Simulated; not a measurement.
# SiC/TaN: a contact from a semiconductor to a metal, part 5 of 5

Wanted: barrier heights, local density of states and T(E) for SiC/TaN. The semiconductor is SiC zinc blende(111), undoped, with its far face capped by hydrogen, and the metal is TaN rock salt(111), in direct contact. After relaxation the nearest pair at the metal is Ta–Si at 3.00 Å, at a slant. The common net has a side of 3.097 Å, which strains the semiconductor by +0.0 % and the metal by -0.9 %, against typed lattice constants near PBE's. The first steps treat the bulk crystals alone.

PBE DFT, plane waves, PAW files (the session's first sound run).

So far. Step 6 (The contact's transmission, atomic planes in the …): The semiconductor's channels close between -0.70 and +0.75 eV. In the worse lead the potential repeats within 12 meV, which the program lets pass. Step 7 (T(E) from the semiconductor into the metal, atomic …): The semiconductor's channels close between -0.75 and +0.65 eV. In the worse lead the potential repeats within 15 meV, which the program lets pass.

### Step 9. The first cell with another functional, cutoff 500 eV

This step: r2SCAN DFT, plane waves, PAW files; ballistic transmission by layer matching between semi-infinite leads.

System of this step: SiC/TaN. The cell holds 46 atoms: 13 C, 13 Si, 10 Ta, 9 N and 1 H. Cell: a = 3.097 Å, b = 3.097 Å, c = 85.614 Å, α = 90.0°, β = 90.0°, γ = 120.0°. Regions: left electrode, 20 atoms (10 C and 10 Si); barrier, 6 atoms (3 C and 3 Si); right electrode, 19 atoms (10 Ta and 9 N). Vacuum lies along c.

r2SCAN opens the gap somewhat, so the first cell is run again with it to see how the barriers share the change.

File input.yaml:

```yaml
crystal:
  lattice:
    - [3.097, 0.0, 0.0]
    - [-1.5485, 2.6820806755, 0.0]
    - [0.0, 0.0, 85.614100251]
  atoms:
    - { symbol: C, position: [0.66666667, 0.33333333, 0.1763728166] }
    - { symbol: Si, position: [0.0, 0.0, 0.1837560552] }
    - { symbol: C, position: [0.0, 0.0, 0.2059085172] }
    - { symbol: Si, position: [0.33333333, 0.66666667, 0.2132917558] }
    - { symbol: C, position: [0.33333333, 0.66666667, 0.2354442177] }
    - { symbol: Si, position: [0.66666667, 0.33333333, 0.2428274564] }
    - { symbol: C, position: [0.66666667, 0.33333333, 0.2649799183] }
    - { symbol: Si, position: [0.0, 0.0, 0.272363157] }
    - { symbol: C, position: [0.0, 0.0, 0.2945156189] }
    - { symbol: Si, position: [0.33333333, 0.66666667, 0.3018988576] }
    - { symbol: C, position: [0.33333333, 0.66666667, 0.3240513195] }
    - { symbol: Si, position: [0.66666667, 0.33333333, 0.3314345582] }
    - { symbol: C, position: [0.66666667, 0.33333333, 0.3535870201] }
    - { symbol: Si, position: [0.0, 0.0, 0.3609702587] }
    - { symbol: C, position: [0.0, 0.0, 0.3831227207] }
    - { symbol: Si, position: [0.33333333, 0.66666667, 0.3905059593] }
    - { symbol: C, position: [0.33333333, 0.66666667, 0.4126584213] }
    - { symbol: Si, position: [0.66666667, 0.33333333, 0.4200416599] }
    - { symbol: C, position: [0.66666667, 0.33333333, 0.4421899118] }
    - { symbol: Si, position: [0.0, 0.0, 0.4495720962] }
    - { symbol: C, position: [0.0, 0.0, 0.4717269544] }
    - { symbol: Si, position: [0.33333333, 0.66666667, 0.4791065947] }
    - { symbol: C, position: [0.33333333, 0.66666667, 0.5012731098] }
    - { symbol: Si, position: [0.66666667, 0.33333333, 0.5086162902] }
    - { symbol: C, position: [0.66666667, 0.33333333, 0.5308355589] }
    - { symbol: Si, position: [0.0, 0.0, 0.5389282906] }
    - { symbol: Ta, position: [0.33333333, 0.66666667, 0.5670688547] }
    - { symbol: "N", position: [0.66666667, 0.33333333, 0.5810925538] }
    - { symbol: Ta, position: [0.0, 0.0, 0.5955984231] }
    - { symbol: "N", position: [0.33333333, 0.66666667, 0.6106532426] }
    - { symbol: Ta, position: [0.66666667, 0.33333333, 0.625708062] }
    - { symbol: "N", position: [0.0, 0.0, 0.6407628815] }
    - { symbol: Ta, position: [0.33333333, 0.66666667, 0.6558177009] }
    - { symbol: "N", position: [0.66666667, 0.33333333, 0.6708725204] }
    - { symbol: Ta, position: [0.0, 0.0, 0.6859273398] }
    - { symbol: "N", position: [0.33333333, 0.66666667, 0.7009821593] }
    - { symbol: Ta, position: [0.66666667, 0.33333333, 0.7160369787] }
    - { symbol: "N", position: [0.0, 0.0, 0.7310917982] }
    - { symbol: Ta, position: [0.33333333, 0.66666667, 0.7461466176] }
    - { symbol: "N", position: [0.66666667, 0.33333333, 0.7612014371] }
    - { symbol: Ta, position: [0.0, 0.0, 0.7762562565] }
    - { symbol: "N", position: [0.33333333, 0.66666667, 0.791311076] }
    - { symbol: Ta, position: [0.66666667, 0.33333333, 0.8063658954] }
    - { symbol: "N", position: [0.0, 0.0, 0.8214207148] }
    - { symbol: Ta, position: [0.33333333, 0.66666667, 0.8364755343] }
    - { symbol: H, position: [0.66666667, 0.33333333, 0.1635244657] }
kpoints:
  mp_grid: { grid: [12, 12, 1] }
scf:
  occupations: { method: fermi_dirac, width: 0.1 }
  max_iter: 150
hamiltonian:
  xc: r2scan
efield:
  axis: 3
  dipole_correction: true
output:
  transmission:
    kmesh: [18, 18]
    e_range: [-2.5, 2.5]
    de: 0.05
    leads: [[8, 10], [35, 37]]
  dos: { projected: true, e_range: [-6, 5], de: 0.05 }
  write_potential: true
  write_density: true
  volumetric_format: npy
```

The run is started by

```
dft run input.yaml --threads 4 --pin off --max-ram 12288MiB --backend cpu --events-out ev --progress --plain --runs-dir out
```

Numbers of over 12 decimals in the logs are rounded to 6 here.

Output:

```text
[...]
Crystal: 46 atoms, lattice volume = 711.145 Å³
Basis set: ecut = 500 eV, 18169 PW (Γ), exchange–correlation on 96×96×2500 points (64 copies of the dense FFT grid, shifted against one another)
Bands: 186, of which v1, the nominal top of the filled ones, is band 140 counted from 1 (139 counted from 0)
Symmetry: 6 space group operations
[...]
k-points: 19 of 144 (time reversal used)
[...]
SCF iter   1: F=—  HF=-114523.929321 eV  |F-HF|=—  |Δ(HF+E_count)|=         —  Δρ=8.49e-3  dr2=4.12e1  dr2_τ=3.66e0  ethr=1.77e-3  p=-0.155 e·Å  D=-3.96e-2 V/Å  ΔV_dip=3.39 eV  dr2_dipole=1.23e1  V_vac-E_F(+/−)=5.80/2.41 eV  ⟨swp⟩=9.7  Hψ=19100  notcnv=0  defer=160
[...]
SCF iter  37: F=-114524.867901 eV  HF=-114524.867901 eV  |F-HF|=6.80e-8  |Δ(HF+E_count)|=   4.51e-9  Δρ=5.94e-7  dr2=6.78e-8  dr2_τ=2.86e-10  ethr=3.96e-12  p=-0.064 e·Å  D=-1.62e-2 V/Å  ΔV_dip=1.39 eV  dr2_dipole=6.53e-10  V_vac-E_F(+/−)=5.06/3.67 eV  ⟨swp⟩=7.5  Hψ=9888  notcnv=0
SCF 1 converged in 37 iterations: F = -114524.867901 eV  dr2 = 6.78e-8
[...]
transmission: 193 of 1887 steps passed
transmission: 381 of 1887 steps passed
[...]
transmission: 1887 of 1887 steps passed
[...]
SCF converged after 37 iterations
an eigenvalue changed by more than its tolerance at an iteration that met the thresholds in force, so the SCF went on 2 times, its first undamped step at iteration 31: the last check found none over its tolerance
Free energy (F): -114524.867901 eV
[...]
Internal energy: -114524.564965 eV  (E = F + TS)
E sigma→0 (E₀):  -114524.716433 eV
Entropy (-TS):   -0.302936 eV (-6.586 meV/atom)
Fermi energy:    8.784942 eV
Dipole field:    D = -0.016203 V/Å  (p = -0.063679 e·Å, saw-weighted, corrected)
Work function:   Φ+ = 5.0553 eV   Φ− = 3.6681 eV
[...]
--- Band table (eV; the first three rows and the last of 19) ---
  k-point 0: bands = [... 136 lower, 7.9705, 7.9705, 8.0339, 8.0390, 8.0390, 8.1221, 8.1221, 8.4157, ... 42 higher]
  k-point 1: bands = [... 136 lower, 7.9024, 7.9100, 7.9865, 8.0259, 8.0470, 8.0818, 8.1258, 8.3435, ... 42 higher]
  k-point 2: bands = [... 136 lower, 7.8231, 7.8339, 7.9585, 8.1443, 8.2230, 8.3685, 8.5842, 8.6316, ... 42 higher]
  k-point 18: bands = [... 136 lower, 8.3662, 8.4656, 8.5625, 8.8021, 9.0996, 9.1817, 9.1898, 9.5325, ... 42 higher]
--- Transmission ---
  basis      : 85 plane waves across, 51 finite elements along
  points     : 37, standing for a mesh of 18 x 18
[...]
channels       : 0.000000e0 a spin
[...]
slowest decay  : 0.1825 /Å at (0.0000, 0.0000)
[...]
channels       : 1.796296e0 a spin
[...]
slowest decay  : 0.0371 /Å at (0.3333, 0.3333)
  junction   : crystal 0 to crystal 1, 31.54 to 58.86 Å
    transmission   : 0.000000e0 a spin
[...]
```

Run time: 14 min. Hardware: 4 threads of Arm Neoverse V1, shared host; peak memory 6.5 GiB; 54 min of CPU time.

This step gave:

- free energy: -114524.8679 eV
- Fermi energy: 8.785 eV
- channels of the upper lead: 1.796
- potential step in the upper lead: 14.4 meV
- work function, upper face: 5.055 eV
- work function, lower face: 3.668 eV
- dipole moment: -0.06368 e·Å
- dipole field: -0.01620 V/Å

One spin. Transmission, zone mean against energy, zero at the Fermi level:

```csv
energy (eV),"transmission, zone mean"
-2.400,0.327
-2.200,0.480
-2.000,0.515
-1.950,0.517
-1.800,0.405
-1.600,0.339
-1.400,0.277
-1.200,0.228
-1.000,0.171
-0.800,0.0412
-0.600,0
-0.400,0
-0.200,0
0.000,0
0.200,0
0.400,0
0.600,0
0.800,0
1.000,0
1.200,7.1e-4
1.400,0.00471
1.600,0.0224
1.800,0.0269
2.000,0.0307
2.200,0.0830
2.400,0.0926
```

One spin. Open channels, zone mean against energy, zero at the Fermi level:

```csv
energy (eV),lower lead,upper lead
-2.400,1.56,0.917
-2.200,1.41,1.05
-2.000,1.32,1.11
-1.800,1.05,1.11
-1.600,0.75,1.30
-1.400,0.583,1.35
-1.200,0.435,1.48
-1.000,0.287,1.57
-0.800,0.0648,1.59
-0.600,0,1.74
-0.400,0,1.76
-0.200,0,1.83
0.000,0,1.80
0.200,0,1.80
0.400,0,1.86
0.600,0,1.99
0.800,0,2.21
1.000,0,2.14
1.200,0.0278,2.34
1.400,0.0648,2.52
1.600,0.120,2.60
1.800,0.176,2.85
2.000,0.213,2.53
2.200,0.306,2.52
2.400,0.343,2.30
```

Projected DOS an atom over height of the atomic layer and energy from the Fermi level. Layers: H C Si C Si C Si C Si C Si C Si C Si C Si C Si C Si C Si C Si C Si Ta N Ta N Ta N Ta N Ta N Ta N Ta N Ta N Ta N Ta; projections on atoms miss part of the total, and the computed bands can run out at the top of the range; a column is the mean of 3 neighbouring layers, the last of those left over.

Ten even steps from '0' (0.00 states/eV) to '9' (1.78 states/eV), each cell a mean:
```
1121212114232324
1011111113222325
0000000013222213
0000000003353526
0000000004353538
0000000005464648
0000000005353539
0000000004242426
0000000003132325
0000000002121224
0000000003121216
0000000002121217
0101010101111116
1212121222111115
1323232321010113
1323232321010102
1323232322000001
1323232321000000
1222222220000000
1212121220000000
1112121220101010
2112121211212121
```
Columns: height of the atomic layer (Å) from 14.9 to 71.6 (not evenly spaced); rows upwards: energy from the Fermi level (eV) from -6 to 5.

The semiconductor's channels close between -0.75 and +1.05 eV. In the worse lead the potential repeats within 14 meV, which the program lets pass.

### Step 10. The same cell, other settings: kpoints.mp_grid.shift = [0.5, 0.5, 0.0]

This step: PBE DFT, plane waves, PAW files; ballistic transmission by layer matching between semi-infinite leads; changed: kpoints.mp_grid.shift = [0.5, 0.5, 0.0].

It is meant to test whether the SCF mesh is converged. Where the input is shown as a difference, that is against the step before, not the twin.

input.yaml, as its differences from that of step 9:

```diff
@@ -53,3 +53,3 @@
 kpoints:
-  mp_grid: { grid: [12, 12, 1] }
+  mp_grid: { grid: [12, 12, 1], shift: [0.5, 0.5, 0.0] }
 scf:
@@ -58,3 +58,3 @@
 hamiltonian:
-  xc: r2scan
+  xc: pbe
 efield:
```

Output:

```text
Warning: crystal.symmetry: narrowed to the stabiliser of the k-point mesh — unitary ops 6 → 2; excluded 4 operations that carry a point of the 12×12×1 mesh (shift [0.5, 0.5, 0]) off the mesh (the run samples exactly the mesh kpoints.mp_grid names, as under crystal.symmetry.detect: false, and its converged state has the mesh's symmetry, not the crystal's; ε∞, the Born charges and the force constants of a linear response (`dielectric:` by the response, `phonons.method: dfpt`) are averaged over those of the crystal's operations that the state keeps within a tolerance, where `mesh_tensors`, `unaveraged_element` or `gamma_mean_max_change_ev_ang2` stands beside them; [rest of the remark cut]
[...]
Crystal: 46 atoms, lattice volume = 711.145 Å³
Basis set: ecut = 420 eV, 13823 PW (Γ)
Bands: 186, of which v1, the nominal top of the filled ones, is band 140 counted from 1 (139 counted from 0)
Symmetry: 2 space group operations
k-points: 42 of 144 (time reversal used)
[...]
SCF iter   1: F=—  HF=-114340.876725 eV  |F-HF|=—  |Δ(HF+E_count)|=         —  Δρ=7.77e-3  dr2=6.06e1  ethr=1.77e-3  p=-0.155 e·Å  D=-3.96e-2 V/Å  ΔV_dip=3.39 eV  dr2_dipole=1.89e1  V_vac-E_F(+/−)=5.78/2.39 eV  ⟨swp⟩=9.3  Hψ=42737  notcnv=0  defer=271
[...]
SCF iter  23: F=-114340.589231 eV  HF=-114340.589231 eV  |F-HF|=4.97e-8  |Δ(HF+E_count)|=   1.14e-8  Δρ=1.72e-6  dr2=6.36e-8  ethr=3.57e-11  p=-0.064 e·Å  D=-1.63e-2 V/Å  ΔV_dip=1.40 eV  dr2_dipole=7.71e-11  V_vac-E_F(+/−)=4.99/3.59 eV  ⟨swp⟩=19.1  Hψ=31247  notcnv=0
SCF 1 converged in 23 iterations: F = -114340.589231 eV  dr2 = 6.36e-8
[...]
transmission: 503 of 5005 steps passed
transmission: 1002 of 5005 steps passed
[...]
transmission: 5005 of 5005 steps passed
[...]
SCF converged after 23 iterations
Free energy (F): -114340.589231 eV
[...]
Internal energy: -114340.274389 eV  (E = F + TS)
E sigma→0 (E₀):  -114340.431810 eV
Entropy (-TS):   -0.314842 eV (-6.844 meV/atom)
Fermi energy:    8.798400 eV
Dipole field:    D = -0.016301 V/Å  (p = -0.064065 e·Å, saw-weighted, corrected)
Work function:   Φ+ = 4.9886 eV   Φ− = 3.5930 eV
[...]
--- Band table (eV; the first three rows and the last of 42) ---
  k-point 0: bands = [... 136 lower, 8.0060, 8.0280, 8.0564, 8.0718, 8.1234, 8.1546, 8.2199, 8.2951, ... 42 higher]
  k-point 1: bands = [... 136 lower, 7.9138, 7.9390, 7.9837, 8.1172, 8.1433, 8.3875, 8.4951, 8.5896, ... 42 higher]
  k-point 2: bands = [... 136 lower, 7.9367, 8.1123, 8.2810, 8.5960, 8.6346, 8.7510, 8.8530, 9.0122, ... 42 higher]
  k-point 41: bands = [... 136 lower, 8.6105, 8.7513, 9.0162, 9.7294, 9.7519, 10.0375, 10.2170, 10.4129, ... 42 higher]
--- Transmission ---
  basis      : 73 plane waves across, 55 finite elements along
  points     : 91, standing for a mesh of 18 x 18
[...]
channels       : 0.000000e0 a spin
[...]
slowest decay  : 0.1713 /Å at (0.0000, 0.0000)
[...]
channels       : 1.833333e0 a spin
[...]
slowest decay  : 0.0384 /Å at (0.3333, 0.3333)
  junction   : crystal 0 to crystal 1, 31.54 to 58.86 Å
    transmission   : 0.000000e0 a spin
[...]
```

Elapsed: 16 min, on 4 threads; peak memory 7 GiB.

This step gave:

```yaml
free_energy: -114340.5892 eV
fermi_energy: 8.798 eV
channels_of_the_upper_lead: 1.833
potential_step_in_the_lower_lead: 3.3 meV
potential_step_in_the_upper_lead: 11 meV
work_function_upper_face: 4.989 eV
work_function_lower_face: 3.593 eV
dipole_moment: -0.06407 e·Å
dipole_field: -0.01630 V/Å
```

One spin. The transmission, zone mean by energy, zero at the Fermi level:

```csv
energy (eV),"transmission, zone mean"
-2.400,0.270
-2.200,0.369
-2.000,0.476
-1.850,0.493
-1.800,0.470
-1.600,0.400
-1.400,0.302
-1.200,0.254
-1.000,0.194
-0.800,0.103
-0.600,0
-0.400,0
-0.200,0
0.000,0
0.200,0
0.400,0
0.600,0
0.800,3.9e-5
1.000,8.4e-4
1.200,0.00373
1.400,0.0218
1.600,0.0277
1.800,0.0430
2.000,0.0520
2.200,0.110
2.400,0.120
```

One spin. Table of open channels, zone mean by energy, zero at the Fermi level:

```csv
energy (eV),lower lead,upper lead
-2.400,1.65,0.917
-2.200,1.56,1.01
-2.000,1.41,1.10
-1.800,1.30,1.11
-1.600,0.972,1.30
-1.400,0.75,1.35
-1.200,0.528,1.46
-1.000,0.380,1.57
-0.800,0.157,1.59
-0.600,0,1.74
-0.400,0,1.76
-0.200,0,1.83
0.000,0,1.83
0.200,0,1.82
0.400,0,1.88
0.600,0,2.01
0.800,0.00926,2.15
1.000,0.0648,2.21
1.200,0.0648,2.52
1.400,0.139,2.57
1.600,0.176,2.82
1.800,0.213,2.59
2.000,0.306,2.48
2.200,0.343,2.56
2.400,0.435,2.41
```

Projected DOS an atom over height of the atomic layer and energy from the Fermi level. Layers: H C Si C Si C Si C Si C Si C Si C Si C Si C Si C Si C Si C Si C Si Ta N Ta N Ta N Ta N Ta N Ta N Ta N Ta N Ta N Ta; projections on atoms miss part of the total, and the computed bands can run out at the top of the range; a column is the mean of 3 neighbouring layers, the last of those left over.

Values in states/eV, 22 rows by 16 columns, each cell a mean:
```
0.26 0.29 0.34 0.29 0.35 0.29 0.34 0.24 0.34 0.77 0.51 0.64 0.53 0.66 0.49 0.82
0.24 0.27 0.33 0.28 0.32 0.28 0.34 0.25 0.29 0.72 0.46 0.55 0.44 0.56 0.49 0.96
0.17 0.18 0.22 0.19 0.21 0.18 0.20 0.20 0.30 0.68 0.43 0.54 0.42 0.54 0.40 0.79
0.14 0.14 0.16 0.14 0.17 0.14 0.16 0.14 0.22 0.67 0.60 1.01 0.61 1.03 0.44 0.83
0.06 0.11 0.12 0.10 0.12 0.10 0.12 0.11 0.11 0.74 0.65 0.98 0.62 0.99 0.61 1.57
0.03 0.09 0.09 0.09 0.09 0.09 0.09 0.08 0.08 1.00 0.72 1.16 0.72 1.18 0.81 1.44
0.01 0.05 0.06 0.05 0.06 0.05 0.06 0.05 0.08 1.05 0.69 1.15 0.72 1.13 0.73 1.86
0.00 0.02 0.04 0.03 0.03 0.03 0.03 0.02 0.08 0.87 0.50 0.79 0.50 0.76 0.51 1.36
0.00 0.00 0.01 0.01 0.01 0.01 0.01 0.01 0.07 0.71 0.35 0.62 0.38 0.62 0.47 1.04
0.00 0.00 0.00 0.00 0.00 0.00 0.00 0.01 0.06 0.51 0.33 0.55 0.35 0.50 0.37 0.85
0.00 0.00 0.00 0.00 0.00 0.00 0.00 0.03 0.16 0.64 0.31 0.44 0.29 0.47 0.30 1.35
0.10 0.11 0.07 0.15 0.09 0.15 0.08 0.15 0.14 0.43 0.28 0.40 0.27 0.42 0.21 1.52
0.18 0.29 0.21 0.33 0.20 0.33 0.21 0.30 0.22 0.37 0.27 0.37 0.26 0.39 0.21 1.26
0.29 0.57 0.39 0.57 0.39 0.57 0.39 0.59 0.44 0.42 0.21 0.30 0.21 0.29 0.21 0.87
0.33 0.64 0.42 0.59 0.43 0.60 0.44 0.53 0.43 0.34 0.18 0.28 0.18 0.25 0.20 0.58
0.35 0.63 0.44 0.61 0.45 0.60 0.45 0.60 0.46 0.41 0.12 0.20 0.15 0.20 0.18 0.38
0.32 0.62 0.50 0.60 0.47 0.61 0.47 0.62 0.42 0.26 0.10 0.13 0.10 0.14 0.12 0.18
0.33 0.63 0.48 0.58 0.49 0.59 0.47 0.60 0.42 0.19 0.10 0.09 0.08 0.10 0.08 0.10
0.32 0.47 0.35 0.44 0.37 0.43 0.38 0.45 0.41 0.12 0.10 0.09 0.12 0.09 0.06 0.05
0.34 0.36 0.34 0.40 0.33 0.41 0.34 0.39 0.38 0.08 0.14 0.12 0.16 0.11 0.11 0.05
0.39 0.32 0.32 0.38 0.33 0.38 0.32 0.41 0.37 0.18 0.38 0.28 0.38 0.30 0.38 0.19
0.24 0.29 0.28 0.33 0.27 0.32 0.27 0.32 0.25 0.33 0.58 0.45 0.52 0.44 0.64 0.34
```
Columns: height of the atomic layer (Å) from 14.9 to 71.6 (not evenly spaced); rows upwards: energy from the Fermi level (eV) from -6 to 5.

The mean transmission between -2.50 and +2.50 eV is 0.132 against 0.131 in the twin: no change within 1 %, at 2.5 times the CPU time.

### Step 11. Results

```json
{"valence edge of the semiconductor lead against the Fermi level, 6 planes": "-0.65 eV", "conduction edge of the semiconductor lead against the Fermi level, 6 planes": "+0.80 eV", "valence edge of the semiconductor lead against the Fermi level, 10 planes": "-0.70 eV", "conduction edge of the semiconductor lead against the Fermi level, 10 planes": "+0.75 eV", "valence edge of the semiconductor lead against the Fermi level, 14 planes": "-0.75 eV", "conduction edge of the semiconductor lead against the Fermi level, 14 planes": "+0.65 eV", "valence edge of the semiconductor lead against the Fermi level, r2SCAN": "-0.75 eV", "conduction edge of the semiconductor lead against the Fermi level, r2SCAN": "+1.05 eV"}
```

The metal's Fermi level lies in the gap of the semiconductor, 0.80 eV under the first conduction channel and 0.65 eV over the last valence one, as read in the lead, away from the contact; bands can bend on the way there. The edges are read from the typed mesh and energy grid, to 0.05 eV at best. Adding 8 atomic planes to the layer under the metal moves the conduction edge by -0.15 eV. The added planes are copies of a relaxed pair, not bulk, so this is no clean test of a field. r2SCAN moves the edges to -0.75 and +1.05 eV, 1.80 eV apart on the grid against 1.45 eV. The semiconductor is undoped and only a few nanometres thick, with its far face capped by hydrogen. A semilocal functional narrows gaps, and the two barriers add up to the gap, so their sum is too small. No spin-orbit coupling, phonons, disorder or image charges enter; the interfaces are ordered, one cell wide and lattice-matched by strain. Semilocal gaps are too small, which can bring a band edge of the barrier nearer to the Fermi level than it is.

[Logs are printed without paths, hosts, clocks, repeated set-up lines and the standing remarks that a program may print on its own settings, such as how far it seeks lower states.]

[Hosts, paths, dates, database ids (printed as entryN), source tags and the programs' standing remarks are cut or masked in the printed files.]
